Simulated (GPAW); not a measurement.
# Calculated records

TaGe2As4 monolayer: simulated STM images. The cell holds 7 atoms: 4 As, 2 Ge and 1 Ta. Its edges and angles: a = 3.763 Å, b = 3.763 Å, c = 24.245 Å, α = 90.0°, β = 90.0°, γ = 120.0°. Vacuum lies along c. The calculation used GPAW, PAW setups; slab in vacuum (and 1 further level or step) in GPAW 26.7.0, with mode pw, cutoff 400 eV, PBE, k mesh (9, 9), fermi-dirac smearing, smearing width 0.05 eV, nbands 200, dipole on, probe 4.8 Å, height 3 Å, vac 7 Å, STM (-2, -1, 1.5) V, collinear spin, starting moments 0 0 0 1 0 0 0 μB in one of its runs. The work function, upper and lower face is 4.926 and 4.914 eV, the dipole along the normal is 5.9e-4 e Å, near the numerical noise and the corrugation at -2 V is 0.583 Å. The corrugation at -1 V is 0.351 Å and the corrugation at 1.5 V is 0.283 Å. It took 2 runs, 79 min in all on 1 thread of Intel Xeon Platinum 8259CL at 2.50GHz (Skylake/Cascade Lake), shared host (the runs of this entry). The corrugation at constant current is largest at -2 V, where the tip height varies by 0.58 Å over the cell. Negative sample bias images filled states, positive bias empty ones. The images are of Tersoff-Hamann type: an s-wave tip, no tip-sample forces, heights closer than in a microscope. One magnetic start was tried; another order may lie lower. The layer's cell and atoms come from the relaxation; spin-orbit coupling and temperature are left out.

[Hosts, paths, dates, database ids (printed as entryN), source tags and the programs' standing remarks are cut or masked in the printed files.]
